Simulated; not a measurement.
# Co(0001) / 6.0 Å vacuum / Co(0001): current against voltage, part 2 of 2

Aim: the current through Co(0001) / 6.0 Å vacuum / Co(0001) against voltage, with the density solved under bias.

unnamed code; plane-wave DFT, PBE, PAW files, collinear spin; density and current solved under bias between two reservoirs (Landauer), atoms on ideal sites; PAW set soft_1 (the session's first sound run).

So far: Starting point; The bias sweep.

## Step 2: The bias sweep (continued)

Open channels of the leads at 0 V, zone mean against energy, zero at the Fermi level:

| energy (eV) | channels left up | channels_left down | channels right up | channels_right down |
| --- | --- | --- | --- | --- |
| -0.288 | 0.557 | 1.21 | 0.557 | 1.21 |
| -0.252 | 0.555 | 1.28 | 0.555 | 1.28 |
| -0.216 | 0.555 | 1.31 | 0.555 | 1.31 |
| -0.180 | 0.54 | 1.19 | 0.54 | 1.19 |
| -0.144 | 0.54 | 1.27 | 0.54 | 1.27 |
| -0.108 | 0.54 | 1.32 | 0.54 | 1.32 |
| -0.072 | 0.54 | 1.41 | 0.54 | 1.41 |
| -0.036 | 0.51 | 1.35 | 0.51 | 1.35 |
| 0.000 | 0.54 | 1.32 | 0.54 | 1.32 |
| 0.036 | 0.54 | 1.27 | 0.54 | 1.27 |
| 0.072 | 0.54 | 1.29 | 0.54 | 1.29 |
| 0.108 | 0.57 | 1.26 | 0.57 | 1.26 |
| 0.144 | 0.6 | 1.23 | 0.6 | 1.23 |
| 0.180 | 0.6 | 1.28 | 0.6 | 1.28 |
| 0.216 | 0.66 | 1.26 | 0.66 | 1.26 |
| 0.252 | 0.72 | 1.26 | 0.72 | 1.26 |
| 0.288 | 0.705 | 1.20 | 0.705 | 1.20 |

Table of Hartree potential energy less that at 0 V, planar mean by z:

```
z (Å)  0.3 V (eV)  0.6 V (eV)  1 V (eV)  1.5 V (eV)  2 V (eV)
  0.0           0     -7.0e-4   -0.0018     -5.0e-4    0.0031
  2.5      0.0709       0.142     0.236       0.356     0.477
  5.0       0.137       0.275     0.458       0.688     0.919
  7.5       0.149       0.299     0.498       0.747     0.997
 10.0       0.150       0.299     0.498       0.748     0.999
 12.5       0.149       0.299     0.498       0.748     0.998
 15.0       0.149       0.299     0.498       0.747     0.997
 17.5       0.149       0.298     0.497       0.746     0.996
 20.0       0.148       0.297     0.495       0.744     0.993
 22.5       0.148       0.297     0.496       0.744     0.994
 25.0       0.148       0.297     0.496       0.745     0.994
 27.5       0.148       0.297     0.496       0.744     0.992
 30.0       0.149       0.300     0.502       0.754      1.00
 32.5      4.4e-4     0.00454    0.0152      0.0148   0.00712
 35.0      -0.147      -0.297    -0.499      -0.754     -1.01
 37.5      -0.149      -0.298    -0.498      -0.749    -1.000
 40.0      -0.149      -0.298    -0.498      -0.747    -0.997
 42.5      -0.149      -0.298    -0.497      -0.745    -0.993
 45.0      -0.149      -0.298    -0.497      -0.744    -0.992
 47.5      -0.150      -0.299    -0.499      -0.748    -0.997
 50.0      -0.150      -0.300    -0.501      -0.751     -1.00
 52.5      -0.150      -0.301    -0.501      -0.751     -1.00
 55.0      -0.151      -0.301    -0.502      -0.751     -1.00
 57.5      -0.150      -0.300    -0.500      -0.750     -1.00
 60.0      -0.137      -0.276    -0.462      -0.690    -0.914
 62.5     -0.0702      -0.142    -0.238      -0.354    -0.467
```

Spin density in the ca plane at fractional y = 0.333, with atoms of Co within 0.2 Å of it.

Ten even steps from '0' (0.0 e/Å³) to '9' (4.8 e/Å³), each cell a mean:
```
00100000000000100000000001000000000000000000
01440000000003510000000025200000000000000000
01871000000016920000000049300000000000000000
00330000000002310000000023100000000000000000
00000000000000000000000000000000000000000000
00000000000000000000000000000000000000000000
00000000000000000000000000000000000000000000
00000000000000000000000000000000000000000000
```
Columns run along c (16.0 Å, from fractional 0.72 to 0.97 of the cell), rows up along a (2.5 Å). Atoms in or near the plane, at fractional coordinates: Co at (0.73, 0.67), Co at (0.80, 0.67), Co at (0.86, 0.67).

Electrostatic potential energy in the ca plane at fractional y = 0.333, with atoms of Co within 0.2 Å of it. With pseudopotentials it is smooth inside the atoms' cores, unlike the true potential.

Values in eV, 5 rows by 16 columns, each cell a mean:
```
-12 -18  11  10  -8 -21  11  10  -4 -24  10  10  16  17  18  18
-20 -25  12  13 -16 -28  11  13 -12 -30   9  13  16  17  18  18
-10 -16  10   9  -7 -20  10   9  -3 -23  10   8  16  17  18  18
 10   8   4  -2  10   8   6  -4  11   7   8  -6  14  17  18  18
  9   8   4  -2  10   7   6  -4  11   6   8  -5  15  17  18  18
```
Columns run along c (16.0 Å, from fractional 0.72 to 0.97 of the cell; values clipped at the 3rd and 97th percentile), rows up along a (2.5 Å). Atoms in or near the plane, at fractional coordinates: Co at (0.73, 0.67), Co at (0.80, 0.67), Co at (0.86, 0.67).

Valence density in the ca plane at fractional y = 0.333, with atoms of Co within 0.2 Å of it. It is the smooth field of the valence electrons, not physical close to the nuclei.

Values in e/Å³, 5 rows by 16 columns, each cell a mean:
```
 3  5  0  0  2  6  0  0  2  6  0  0  0  0  0  0
10 16  0  0  7 19  0  0  4 22  0  0  0  0  0  0
 3  4  0  0  2  5  0  0  1  6  0  0  0  0  0  0
 0  0  1  1  0  0  1  1  0  0  0  1  0  0  0  0
 0  0  1  1  0  0  0  1  0  0  0  1  0  0  0  0
```
Columns run along c (16.0 Å, from fractional 0.72 to 0.97 of the cell), rows up along a (2.5 Å). Atoms in or near the plane, at fractional coordinates: Co at (0.73, 0.67), Co at (0.80, 0.67), Co at (0.86, 0.67).

The biased cycles converged, and the potential of a lead differs from one period to the next by at most 48 meV, within some hundredths of an eV as wanted.

By hand: at 2 V the transmission averages 0.00681 per spin between −V/2 and V/2, so I ≈ G0 T V = 7.748×10⁻⁵ S × 0.00681 × 2 V = 1.1e-6 A, against 1.1e-6 A from the program's sum.

## Step 3: Differences of the sweep

This step: plane-wave DFT, PBE, PAW files, collinear spin; density and current solved under bias between two reservoirs (Landauer), differences of the sweep; PAW set soft_1.

dI/dV by differences against bias:

```
bias (V)  dI/dV by differences (G0 a cell)
   0.150                           0.00817
   0.450                           0.00585
   0.800                           0.00694
   1.250                           0.00571
   1.750                           0.00799
```

## Step 4: The same junction, with changed settings: basis.ecutwfc = "29.4 Ry"

The run is repeated with changed settings as a check of sensitivity.

This step: plane-wave DFT, PBE, PAW files, collinear spin; density and current solved under bias between two reservoirs (Landauer), atoms on ideal sites; changed: basis.ecutwfc = "29.4 Ry"; PAW set soft_1.

input.yaml

```yaml
crystal:
  lattice:
    - [2.5054, 0.0, 0.0]
    - [-1.2527, 2.1697400466, 0.0]
    - [0.0, 0.0, 64.9823]
  atoms:
    - { symbol: Co, position: [0.3333333333, 0.6666666667, 0.1077216411], spin: 2.0 }
    - { symbol: Co, position: [0.6666666667, 0.3333333333, 0.1391863631], spin: 2.0 }
    - { symbol: Co, position: [0.3333333333, 0.6666666667, 0.170651085], spin: 2.0 }
    - { symbol: Co, position: [0.6666666667, 0.3333333333, 0.2021158069], spin: 2.0 }
    - { symbol: Co, position: [0.3333333333, 0.6666666667, 0.2335805289], spin: 2.0 }
    - { symbol: Co, position: [0.6666666667, 0.3333333333, 0.2650452508], spin: 2.0 }
    - { symbol: Co, position: [0.3333333333, 0.6666666667, 0.2965099727], spin: 2.0 }
    - { symbol: Co, position: [0.6666666667, 0.3333333333, 0.3279746946], spin: 2.0 }
    - { symbol: Co, position: [0.3333333333, 0.6666666667, 0.3594394166], spin: 2.0 }
    - { symbol: Co, position: [0.6666666667, 0.3333333333, 0.3909041385], spin: 2.0 }
    - { symbol: Co, position: [0.3333333333, 0.6666666667, 0.4223688604], spin: 2.0 }
    - { symbol: Co, position: [0.6666666667, 0.3333333333, 0.4538335824], spin: 2.0 }
    - { symbol: Co, position: [0.6666666667, 0.3333333333, 0.5461664176], spin: 2.0 }
    - { symbol: Co, position: [0.3333333333, 0.6666666667, 0.5776311396], spin: 2.0 }
    - { symbol: Co, position: [0.6666666667, 0.3333333333, 0.6090958615], spin: 2.0 }
    - { symbol: Co, position: [0.3333333333, 0.6666666667, 0.6405605834], spin: 2.0 }
    - { symbol: Co, position: [0.6666666667, 0.3333333333, 0.6720253054], spin: 2.0 }
    - { symbol: Co, position: [0.3333333333, 0.6666666667, 0.7034900273], spin: 2.0 }
    - { symbol: Co, position: [0.6666666667, 0.3333333333, 0.7349547492], spin: 2.0 }
    - { symbol: Co, position: [0.3333333333, 0.6666666667, 0.7664194711], spin: 2.0 }
    - { symbol: Co, position: [0.6666666667, 0.3333333333, 0.7978841931], spin: 2.0 }
    - { symbol: Co, position: [0.3333333333, 0.6666666667, 0.829348915], spin: 2.0 }
    - { symbol: Co, position: [0.6666666667, 0.3333333333, 0.8608136369], spin: 2.0 }
    - { symbol: Co, position: [0.3333333333, 0.6666666667, 0.8922783589], spin: 2.0 }
magnetization:
  spin_polarized: true
kpoints:
  mp_grid: { grid: [9, 9, 1] }
hamiltonian:
  xc: pbe
  pseudopotentials: { kind: paw, paw: { folder: soft_1 } }
scf:
  occupations: { method: fermi_dirac, width: 0.1 }
  max_iter: 80
output:
  current_voltage:
    leads: [[5, 7], [17, 19]]
    bias: [0.3, 0.6, 1.0, 1.5, 2.0]
    kmesh: [20, 20]
    de: 0.036
    electrode_ends: [11, 12]
  write_potential: true
  write_density: true
  volumetric_format: npy
basis:
  ecutwfc: "29.4 Ry"
```

On the command line:

```bash
> dft run input.yaml --threads 4 --pin off --max-ram 15360MiB --backend cpu --events-out ev --progress --plain --runs-dir out
```

Numbers of over 12 decimals in the logs are rounded to 6 here.

Log:

```text
Warning: basis.ecutwfc = 400.007378 eV is below the records' recommended 420 eV, and the density's cutoff is lower with it unless basis.ecutrho_ratio is high enough to keep the records' density cutoff: compare with a run at a higher cutoff
[...]
Crystal: 24 atoms, lattice volume = 353.248 Å³
Basis set: ecut = 400.007378 eV, 6217 PW (Γ)
Bands: 274, of which v1, the nominal top of the filled ones, is band 204 counted from 1 (203 counted from 0)
Symmetry: 12 space group operations
[...]
k-points: 12 of 81 (time reversal used)
[...]
Starting moments: Σ|m| = 48 μB on 24 of 24 sites
[...]
SCF iter   1: F=—  HF=-123016.521671 eV  |F-HF|=—  |Δ(HF+E_count)|=         —  Δρ=5.25e-2 (↑3.07e-2 ↓5.25e-2)  dr2=4.71e1  dr2_m=1.32e0  M=42.845 μB ∫|m|=44.472 μB  β_m=0.30  ethr=3.10e-3  ⟨swp⟩=6.5  Hψ=25197  notcnv=0  defer=514
[...]
SCF iter  16: F=-123025.005623 eV  HF=-123025.005623 eV  |F-HF|=8.64e-9  |Δ(HF+E_count)|=   9.12e-9  Δρ=1.39e-6 (↑6.24e-7 ↓1.39e-6)  dr2=9.71e-9  dr2_m=1.48e-9  M=38.436 μB ∫|m|=42.643 μB  ethr=1.77e-11  ⟨swp⟩=11.7  Hψ=33827  notcnv=0
SCF 1 converged in 16 iterations: F = -123025.005623 eV  dr2 = 9.71e-9
[...]
bias +0 V, iteration  1: dr2 9.03e-2 eV, mean Fermi level 12.5847 eV
bias +0 V, iteration  2: dr2 3.99e-2 eV, mean Fermi level 12.5860 eV
bias +0 V, iteration  3: dr2 6.16e-3 eV, mean Fermi level 12.5834 eV
bias +0 V, iteration  4: dr2 1.58e-3 eV, mean Fermi level 12.5885 eV
bias +0 V, iteration  5: dr2 3.40e-4 eV, mean Fermi level 12.5870 eV
bias +0 V, iteration  6: dr2 6.65e-5 eV, mean Fermi level 12.5850 eV
bias +0 V, iteration  7: dr2 1.90e-5 eV, mean Fermi level 12.5855 eV
bias +0 V, iteration  8: dr2 3.32e-5 eV, mean Fermi level 12.5860 eV
bias +0 V, iteration  9: dr2 5.83e-6 eV, mean Fermi level 12.5862 eV
bias +0 V, iteration 10: dr2 3.21e-7 eV, mean Fermi level 12.5861 eV
bias +0 V, iteration 11: dr2 7.10e-7 eV, mean Fermi level 12.5861 eV
bias +0 V, iteration 12: dr2 5.77e-7 eV, mean Fermi level 12.5861 eV
bias +0 V, iteration 13: dr2 2.27e-7 eV, mean Fermi level 12.5861 eV
bias +0 V, iteration 14: dr2 3.35e-8 eV, mean Fermi level 12.5861 eV
bias +0.3 V, iteration  1: dr2 4.20e2 eV, mean Fermi level 12.5841 eV
bias +0.3 V, iteration  2: dr2 1.48e2 eV, mean Fermi level 12.5893 eV
bias +0.3 V, iteration  3: dr2 3.65e-1 eV, mean Fermi level 12.5854 eV
bias +0.3 V, iteration  4: dr2 4.41e-1 eV, mean Fermi level 12.5856 eV
bias +0.3 V, iteration  5: dr2 2.38e-2 eV, mean Fermi level 12.5909 eV
bias +0.3 V, iteration  6: dr2 3.62e-2 eV, mean Fermi level 12.5861 eV
bias +0.3 V, iteration  7: dr2 1.87e-3 eV, mean Fermi level 12.5874 eV
bias +0.3 V, iteration  8: dr2 1.02e-2 eV, mean Fermi level 12.5835 eV
bias +0.3 V, iteration  9: dr2 6.15e-4 eV, mean Fermi level 12.5869 eV
bias +0.3 V, iteration 10: dr2 4.75e-4 eV, mean Fermi level 12.5854 eV
bias +0.3 V, iteration 11: dr2 2.05e-4 eV, mean Fermi level 12.5859 eV
bias +0.3 V, iteration 12: dr2 2.55e-5 eV, mean Fermi level 12.5856 eV
bias +0.3 V, iteration 13: dr2 1.26e-5 eV, mean Fermi level 12.5857 eV
bias +0.3 V, iteration 14: dr2 1.43e-5 eV, mean Fermi level 12.5856 eV
bias +0.3 V, iteration 15: dr2 9.61e-7 eV, mean Fermi level 12.5856 eV
bias +0.3 V, iteration 16: dr2 3.64e-7 eV, mean Fermi level 12.5857 eV
bias +0.3 V, iteration 17: dr2 1.32e-7 eV, mean Fermi level 12.5856 eV
bias +0.3 V, iteration 18: dr2 4.40e-8 eV, mean Fermi level 12.5857 eV
bias +0.6 V, iteration  1: dr2 1.25e-3 eV, mean Fermi level 12.5851 eV
bias +0.6 V, iteration  2: dr2 3.13e-4 eV, mean Fermi level 12.5851 eV
bias +0.6 V, iteration  3: dr2 5.85e-5 eV, mean Fermi level 12.5850 eV
bias +0.6 V, iteration  4: dr2 4.14e-5 eV, mean Fermi level 12.5850 eV
bias +0.6 V, iteration  5: dr2 2.44e-5 eV, mean Fermi level 12.5851 eV
bias +0.6 V, iteration  6: dr2 5.39e-6 eV, mean Fermi level 12.5850 eV
bias +0.6 V, iteration  7: dr2 3.24e-7 eV, mean Fermi level 12.5850 eV
bias +0.6 V, iteration  8: dr2 7.62e-8 eV, mean Fermi level 12.5850 eV
[...]
bias +2 V, iteration  8: dr2 2.77e-5 eV, mean Fermi level 12.5842 eV
bias +2 V, iteration  9: dr2 1.10e-5 eV, mean Fermi level 12.5843 eV
bias +2 V, iteration 10: dr2 7.77e-6 eV, mean Fermi level 12.5843 eV
bias +2 V, iteration 11: dr2 2.16e-6 eV, mean Fermi level 12.5843 eV
bias +2 V, iteration 12: dr2 1.40e-6 eV, mean Fermi level 12.5843 eV
bias +2 V, iteration 13: dr2 1.26e-6 eV, mean Fermi level 12.5843 eV
bias +2 V, iteration 14: dr2 4.57e-7 eV, mean Fermi level 12.5843 eV
bias +2 V, iteration 15: dr2 2.17e-7 eV, mean Fermi level 12.5843 eV
bias +2 V, iteration 16: dr2 1.98e-7 eV, mean Fermi level 12.5843 eV
bias +2 V, iteration 17: dr2 1.82e-7 eV, mean Fermi level 12.5843 eV
bias +2 V, iteration 18: dr2 1.04e-7 eV, mean Fermi level 12.5843 eV
bias +2 V, iteration 19: dr2 3.03e-8 eV, mean Fermi level 12.5843 eV
transmission: 282 of 2816 steps passed
transmission: 570 of 2816 steps passed
[...]
transmission: 2816 of 2816 steps passed
[...]
SCF converged after 16 iterations
Magnetization: 38.4356 μB (223.2178 up, 184.7822 down)
Absolute magnetization: 42.6910 μB (∫|ρ↑−ρ↓|, with the PAW one-centre terms)
[...]
Per-site moments (μB) at R_I (Å): [(1.770605, 1.033141), (1.688312, 1.033141), (1.650481, 1.033141), (1.656089, 1.033141), (1.656022, 1.033141), (1.652971, 1.033141), (1.653047, 1.033141), (1.656062, 1.033141), (1.656007, 1.033141), (1.650211, 1.033141), (1.688125, 1.033141), (1.769964, 1.033141), (1.769964, 1.033141), (1.688125, 1.033141), (1.650211, 1.033141), (1.656007, 1.033141), (1.656062, 1.033141), (1.653047, 1.033141), (1.652971, 1.033141), (1.656022, 1.033141), (1.656089, 1.033141), (1.650481, 1.033141), (1.688312, 1.033141), (1.770605, 1.033141)]
Free energy (F): -123025.005623 eV
[...]
Internal energy: -123024.192442 eV  (E = F + TS)
E sigma→0 (E₀):  -123024.599033 eV
Entropy (-TS):   -0.813181 eV (-33.883 meV/atom)
Fermi energy:    12.582610 eV
[...]
--- Band table (eV; the first three rows and the last of 24) ---
  k-point 0 ↑: bands = [... 200 lower, 11.0475, 11.0475, 11.0475, 11.0475, 11.1984, 11.1984, 11.1984, 11.1984, ... 66 higher]
  k-point 1 ↑: bands = [... 200 lower, 10.8500, 10.8500, 10.9167, 10.9285, 11.0041, 11.0041, 11.0211, 11.0355, ... 66 higher]
  k-point 2 ↑: bands = [... 200 lower, 10.9516, 10.9516, 10.9912, 10.9912, 11.0650, 11.0650, 11.0949, 11.0998, ... 66 higher]
  k-point 11 ↓: bands = [... 200 lower, 13.4743, 13.4744, 13.5221, 13.5221, 13.5221, 13.5222, 13.5294, 13.5294, ... 66 higher]
--- Current–voltage curve ---
[...]
electrodes : end at 29.49 and 35.49 Å
  density    : 294 bands, filled at a thermal energy of 1.000e-1 eV; current at 300 K
[...]
At 0 V the conductance is 1.1970e-6 S, 2.2019e13 S/m².
```

The job ended after 21 min (4 threads of Intel Xeon 6975P-C (Granite Rapids), shared host; peak memory 3.5 GiB).

Numbers from this step:

```yaml
free_energy: -123025.0056 eV
energy_at_zero_smearing: -123024.5990 eV
absolute_magnetization: 42.69 μB
conductance_at_0_v_per_cell: 0.01545 G₀
current_at_1_v: 5.43e-7 A
voltage_drop_at_1_v: 0.9934 V
current_at_1p5_v: 7.69e-7 A
i_v_at_the_lowest_positive_bias_per_cell: 0.008185 G₀
```

Cell area 5.436 Å². Table of current through one cell by bias:

| bias (V) | I (μA) | current ampere up (μA) | current_ampere down (μA) |
| --- | --- | --- | --- |
| 0.000 | 0 | 0 | 0 |
| 0.300 | 0.190 | 0.100 | 0.0901 |
| 0.600 | 0.326 | 0.154 | 0.171 |
| 1.000 | 0.543 | 0.253 | 0.289 |
| 1.500 | 0.769 | 0.365 | 0.403 |
| 2.000 | 1.07 | 0.523 | 0.543 |

Curves for up to five of the biases; the window between the two Fermi levels is ±V/2. The transmission per spin, zone mean, spin up by energy, zero at the mean Fermi level; read off at these points:

```csv
energy (eV),0 V,0.3 V,0.6 V,1.5 V,2 V
-1.20,-,-,-,-,0.00157
-1.00,-,-,-,0.00466,0.00307
-0.80,-,-,-,0.00688,0.00492
-0.60,-,-,-,0.00570,0.00867
-0.40,-,0.00421,0.00423,0.00328,0.00775
-0.20,0.00594,0.00588,0.00608,0.00411,0.00647
0.00,0.00899,0.00922,0.00521,0.00616,0.00509
0.11,0.0121,0.0110,0.00625,0.00866,0.00812
0.20,0.0169,0.00720,0.00733,0.00602,0.00445
0.25,0.0217,0.00786,0.00805,0.00680,0.00472
0.36,-,0.00965,0.0101,0.0133,0.00551
0.40,-,0.0105,0.0111,0.00533,0.00567
0.60,-,-,-,0.00740,0.00936
0.80,-,-,-,0.0112,0.00624
0.94,-,-,-,0.0165,0.00812
1.00,-,-,-,0.00775,0.00952
1.20,-,-,-,-,0.00821
```

Curves for up to five of the biases; the window between the two Fermi levels is ±V/2. Table of transmission per spin, zone mean, spin down by energy, zero at the mean Fermi level; read off at these points:

```
energy (eV)      0 V    0.3 V    0.6 V    1.5 V      2 V
      -1.26        -        -        -        -   1.6e-4
      -1.12        -        -        -        -   3.3e-4
      -1.01        -        -        -  0.00195  0.00121
      -0.90        -        -        -  0.00869  0.00122
      -0.76        -        -        -   0.0125  0.00164
      -0.61        -        -        -  0.00314  0.00156
      -0.50        -        -  0.00983  0.00464  0.00112
      -0.40        -  0.00682  0.00878  0.00553  0.00247
      -0.25   0.0143  0.00733  0.00769  0.00604  0.00349
      -0.14   0.0208  0.00639   0.0116  0.00590  0.00554
      -0.11   0.0163  0.00460  0.00658  0.00755  0.00527
      -0.07   0.0415  0.00752  0.00248  0.00765  0.00547
       0.00   0.0140   0.0124  0.00503  0.00471   0.0107
       0.07   0.0307  0.00798  0.00591  0.00758   0.0100
       0.11  0.00578  0.00858  0.00510  0.00541  0.00862
       0.25  0.00508  0.00431  0.00857  0.00745   0.0118
       0.40        -  0.00431  0.00483  0.00301  0.00893
       0.50        -        -  0.00383  0.00856  0.00707
       0.61        -        -        -   0.0127  0.00516
       0.76        -        -        -  0.00851  0.00999
       0.90        -        -        -  0.00734   0.0128
       1.01        -        -        -  0.00865   0.0120
       1.12        -        -        -        -  0.00694
       1.26        -        -        -        -  0.00868
```

Table of open channels of the leads at 0 V, zone mean by energy, zero at the Fermi level:

| energy (eV) | channels left up | channels_left down | channels right up | channels_right down |
| --- | --- | --- | --- | --- |
| -0.288 | 0.557 | 1.21 | 0.557 | 1.21 |
| -0.252 | 0.555 | 1.28 | 0.555 | 1.28 |
| -0.216 | 0.555 | 1.31 | 0.555 | 1.31 |
| -0.180 | 0.54 | 1.19 | 0.54 | 1.19 |
| -0.144 | 0.54 | 1.27 | 0.54 | 1.27 |
| -0.108 | 0.54 | 1.32 | 0.54 | 1.32 |
| -0.072 | 0.54 | 1.41 | 0.54 | 1.41 |
| -0.036 | 0.51 | 1.35 | 0.51 | 1.35 |
| 0.000 | 0.54 | 1.32 | 0.54 | 1.32 |
| 0.036 | 0.54 | 1.27 | 0.54 | 1.27 |
| 0.072 | 0.54 | 1.29 | 0.54 | 1.29 |
| 0.108 | 0.57 | 1.26 | 0.57 | 1.26 |
| 0.144 | 0.6 | 1.23 | 0.6 | 1.23 |
| 0.180 | 0.6 | 1.28 | 0.6 | 1.28 |
| 0.216 | 0.69 | 1.27 | 0.69 | 1.27 |
| 0.252 | 0.72 | 1.26 | 0.72 | 1.26 |
| 0.288 | 0.705 | 1.20 | 0.705 | 1.20 |

The Hartree potential energy less that at 0 V, planar mean by z:

```csv
z (Å),0.3 V (eV),0.6 V (eV),1 V (eV),1.5 V (eV),2 V (eV)
0.0,0,-7.0e-4,-0.0019,-5.0e-4,0.0031
2.5,0.0709,0.142,0.236,0.356,0.477
5.0,0.138,0.275,0.459,0.689,0.919
7.5,0.149,0.299,0.498,0.747,0.997
10.0,0.150,0.299,0.498,0.748,0.999
12.5,0.149,0.299,0.498,0.748,0.998
15.0,0.149,0.299,0.498,0.747,0.997
17.5,0.149,0.298,0.497,0.746,0.996
20.0,0.148,0.297,0.495,0.744,0.993
22.5,0.148,0.297,0.496,0.744,0.994
25.0,0.148,0.297,0.496,0.745,0.994
27.5,0.148,0.297,0.496,0.744,0.992
30.0,0.149,0.300,0.502,0.753,1.00
32.5,4.6e-4,0.00447,0.0152,0.0148,0.00713
35.0,-0.147,-0.298,-0.499,-0.755,-1.01
37.5,-0.149,-0.298,-0.498,-0.749,-1.000
40.0,-0.149,-0.298,-0.498,-0.747,-0.997
42.5,-0.149,-0.298,-0.497,-0.745,-0.993
45.0,-0.149,-0.298,-0.497,-0.744,-0.992
47.5,-0.150,-0.299,-0.499,-0.749,-0.998
50.0,-0.150,-0.300,-0.501,-0.751,-1.00
52.5,-0.150,-0.301,-0.501,-0.751,-1.00
55.0,-0.151,-0.301,-0.501,-0.751,-1.00
57.5,-0.150,-0.300,-0.500,-0.750,-1.00
60.0,-0.137,-0.276,-0.462,-0.690,-0.915
62.5,-0.0702,-0.142,-0.238,-0.354,-0.467
```

The conductance at 0 V is unchanged within 0.05 %.

## Step 5: Summary of results

```yaml
conductance_at_0_v: 2.2e13 S/m²
current_density_at_0p3_v: 3.49e12 A/m²
current_density_at_0p6_v: 5.99e12 A/m²
current_density_at_1_v: 9.95e12 A/m²
current_density_at_1p5_v: 1.40e13 A/m²
current_density_at_2_v: 1.97e13 A/m²
voltage_drop_at_2_v: 1.99 V
```

**Reading.** The junction passes 2.0e13 A/m² at 2 V and has a conductance of 2.2e13 S/m² at 0 V. With 0.015 G0 per surface cell the junction is in the tunnelling regime. 99.4 % of the bias falls between the cuts in the two leads at 2 V, the rest at the reservoirs. I/V changes by a factor of 0.85 from 0.3 to 2 V: the curve is sublinear. I/V reads 1, 0.86, 0.86, 0.80 and 0.85 of its value at 0.3 V along the sweep, and the conductance at 0 V is 1.9 of it. The conductance at 0 V is 1.9 times I/V at 0.3 V: the 0 V transmission averaged over ±0.15 eV is 0.015; the step from there to 0.0082 is the change of the transmission under bias. At such a bias the atoms are still frozen at their places and the functional is that of the ground state; both are approximations. The program's estimate of what unresolved edges and levels may hide is 0.28 times the current at worst; it passes a fifth at 2 V, so those currents, and ratios taken from them, are uncertain by as much. On every other k-point the current differs by up to 32 % (at 0.3 V), so the mesh isn't converged. One magnetic start was tried, and the two spins conduct in parallel without mixing.

[Logs are printed without paths, hosts, clocks, repeated set-up lines and the standing remarks that a program may print on its own settings, such as how far it seeks lower states.]

[Hosts, paths, dates, database ids (printed as entryN), source tags and the programs' standing remarks are cut or masked in the printed files.]
